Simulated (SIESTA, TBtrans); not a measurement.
# 13 atomic layers of ZnS(001), S-terminated, between Fe(100) leads (relaxed at zero bias, lead layers held): electron transport, part 3 of 3

A study of how the conductance of 13 atomic layers of ZnS(001), S-terminated, between Fe(100) leads (relaxed at zero bias, lead layers held) changes with the level of theory. The current runs along the third cell vector; the first and last atoms are layers of the leads.

SIESTA 5.4.2 and TBtrans 5.4.2; PBE, numerical atomic orbitals (DZP), PseudoDojo norm-conserving files converted to PSML; other levels are named step by step (the session's first sound run).

So far, conductance (G₀): step 5 (transmission at zero bias, case PBE, DZP, periodic) 0.00786.

## 6. The junction at zero bias, case basis SZP (continued)

Mulliken moment by element, in μB:

```csv
element,atoms,mean,spread (r.m.s.),least,largest
Fe,34,2.21,0.17,2.10,2.74
S,7,0.01,0.01,0.00,0.02
Zn,6,0.00,0.00,-0.01,0.00
```

The atoms farthest from the mean of their element:

```csv
atom,"x, y, z (Å)",Mulliken moment (μB)
Fe30,"2.00, 0.00, 29.17",2.74
Fe16,"0.00, 2.00, 10.66",2.74
Fe31,"0.00, 2.00, 29.23",2.48
Fe15,"2.00, 0.00, 10.60",2.48
Fe33,"2.00, 2.00, 30.65",2.36
Fe14,"2.00, 2.00, 9.18",2.35
Fe37,"2.00, 2.00, 33.47",2.10
Fe3,"2.00, 0.00, 2.12",2.10
```

The largest force on an atom between the electrode layers is 0.55 eV/Å.

## 7. T(E) at 0 V, case basis SZP

This step: PBE, numerical atomic orbitals (SZP), PseudoDojo norm-conserving files converted to PSML; Hamiltonian of the periodic cell between leads' self-energies (TBtrans 5.4.2).

File TBT.fdf:

```
TS.Voltage 0 eV
TBT.HS DEV.TSHS
%block TBT.k
  8 0 0 0.0
  0 8 0 0.0
  0 0 1 0.0
%endblock TBT.k
%block TBT.Contour.line
  from -1.02 eV to 1.02 eV
  delta 0.04 eV
  method mid-rule
%endblock TBT.Contour.line
TBT.T.Bulk true
TBT.DOS.Gf true
TBT.T.Eig 3
TBT.Elecs.Eta 0.0001 eV
%include DEV.fdf
```

Started as:

```sh
> OMP_NUM_THREADS=1 mpirun -n 8 tbtrans TBT.fdf > szp.tbt0.out
```

The job ended after 3.1 min (8 MPI ranks of Arm Neoverse V1, shared host; peak memory 0.5 GiB).

Numbers from this step:

```
transmission of spin up   : 1.33e-5
transmission of spin down : 1.73e-5
open channels, spin up    : 4.306
open channels, spin down  : 1.467
conductance               : 4.35e-5 G₀
conductance per area      : 2.10e10 S/m²
```

Each spin. Transmission against energy, zero at the Fermi level:

```csv
energy (eV),up,down
-1.000,7.1e-6,9.1e-6
-0.920,1.7e-5,7.7e-6
-0.880,8.7e-6,7.3e-6
-0.800,1.5e-5,7.3e-6
-0.720,1.5e-5,8.0e-6
-0.640,1.4e-5,9.0e-6
-0.600,1.2e-5,9.3e-6
-0.520,1.1e-5,9.0e-6
-0.440,9.8e-6,7.0e-6
-0.360,9.6e-6,6.9e-6
-0.320,2.7e-4,1.3e-5
-0.240,9.0e-6,7.4e-6
-0.160,1.3e-5,1.7e-5
-0.120,1.8e-5,1.6e-5
-0.040,1.9e-5,3.8e-4
0.000,1.3e-5,1.7e-5
0.040,1.3e-5,3.2e-5
0.120,1.3e-5,1.8e-5
0.160,1.3e-5,9.4e-6
0.240,1.5e-5,1.2e-5
0.320,1.6e-5,3.7e-5
0.360,1.8e-5,1.1e-4
0.440,2.1e-5,2.2e-4
0.520,2.4e-5,4.6e-5
0.600,3.0e-5,1.7e-5
0.640,3.4e-5,1.5e-5
0.720,4.5e-5,4.3e-5
0.800,7.1e-5,6.7e-6
0.880,9.7e-5,5.3e-6
0.920,1.2e-4,8.1e-6
1.000,2.1e-4,1.4e-5
```

The conductance is 4.3e-5 G0, 0.0055 times that of the case PBE, DZP, periodic. That is a thermal mean; T at the Fermi level itself gives 1.5e-5 G0, and T(E) is not smooth near it. One point of the energy grid, at -0.04 eV, carries about 76 % of the thermally weighted sum, so the grid doesn't resolve T(E) there and the value is uncertain. Per area that is a resistance of 47.5 Ω µm².

## 8. Levels compared

This step: transmission of one junction over levels of basis, functional and code, with cost (SIESTA post-processed).

The levels are set side by side. They share one geometry, unless a row names other leads, so they differ by the settings that each row names.

Times from shared hosts. Ladder, by row:

```csv
level,program,"T at E_F, sum over listed spins",conductance (G0),r.m.s. of T(E) from the first row,"core-minutes, all zero-bias steps"
"PBE, DZP, periodic",TBtrans,0.0139,0.007855,0,488.2
basis SZP,TBtrans,3.05e-5,4.35e-5,0.04541,146.7
```

1e-10 stands for smaller values and for energies where a level's lead has no channel. Transmission against energy, zero at the Fermi level:

```csv
energy (eV),"PBE, DZP, periodic",basis SZP
-1.000,9.4e-4,1.6e-5
-0.960,0.00104,1.6e-5
-0.880,0.00192,1.6e-5
-0.840,0.00219,1.8e-5
-0.800,0.00235,2.2e-5
-0.720,0.00260,2.3e-5
-0.680,0.00273,2.5e-5
-0.640,0.00289,2.3e-5
-0.560,0.00331,2.0e-5
-0.520,0.00357,2.0e-5
-0.440,0.00424,1.7e-5
-0.400,0.00466,1.8e-5
-0.360,0.00513,1.7e-5
-0.280,0.00629,1.0e-4
-0.240,0.00702,1.6e-5
-0.200,0.00840,1.9e-5
-0.120,0.0106,3.4e-5
-0.080,0.0110,3.8e-5
-0.040,0.0139,4.0e-4
0.000,0.0139,3.1e-5
0.040,0.0169,4.5e-5
0.080,0.0224,4.8e-5
0.120,0.0497,3.2e-5
0.160,0.0731,2.3e-5
0.200,0.0581,2.1e-5
0.240,0.0602,2.7e-5
0.280,0.0796,1.8e-4
0.360,0.0334,1.3e-4
0.400,0.0336,2.7e-4
0.440,0.0325,2.4e-4
0.520,0.0371,7.1e-5
0.560,0.0406,5.9e-5
0.640,0.0508,4.9e-5
0.680,0.0609,6.9e-5
0.720,0.0723,8.8e-5
0.800,0.0870,7.8e-5
0.840,0.102,9.0e-5
0.880,0.0884,1.0e-4
0.960,0.0958,1.7e-4
1.000,0.108,2.3e-4
```

## 9. What came out

```
conductance, PBE, DZP, periodic                                                      : 0.00786 G₀
conductance, basis SZP                                                               : 4.3e-5 G₀
largest force component left on a free atom in the relaxation shown, at its settings : 0.0966 eV/Å
```

The conductance is 0.00786 G0 by PBE, DZP, periodic and spans 4.3e-5 (basis SZP) to 0.00786 G0 (PBE, DZP, periodic) over the 2 levels of the ladder counted here; side tests aren't counted. So the choice decides the result. In the case PBE, DZP, periodic the junction passes 0.27 % of what the lead's channels allow. Its spin polarisation (up − down)/(up + down) at the Fermi level is 75 %, and it runs from 58 to 82 % within 0.08 eV. Among rungs that give a conductance the cost spans 147 to 488 core-minutes on shared hosts, where costs within about 30 % count as alike and the number of cycles enters too; no other level comes within 10 % of the conductance by PBE, DZP, periodic. In the case basis SZP T(E), summed over spins, doesn't run one way near the Fermi level; it lies from 3.1e-5 to 4.0e-4 within 0.08 eV. The transverse mesh and the energy step were not refined, so the conductance is not shown to be converged. The barrier is strained to the lead's lattice, with one termination and registry; semilocal functionals give it too small a gap. Of the session's 8 records, 1 is not shown: repeated electrode runs and relaxations, cycles of the same form as earlier ones, some side tests of settings, or summaries that rest on unsound runs.

[Logs are printed without paths, hosts, clocks, repeated set-up lines and the standing remarks that a program may print on its own settings, such as how far it seeks lower states.]

[Hosts, paths, dates, database ids (printed as entryN), source tags and the programs' standing remarks are cut or masked in the printed files.]
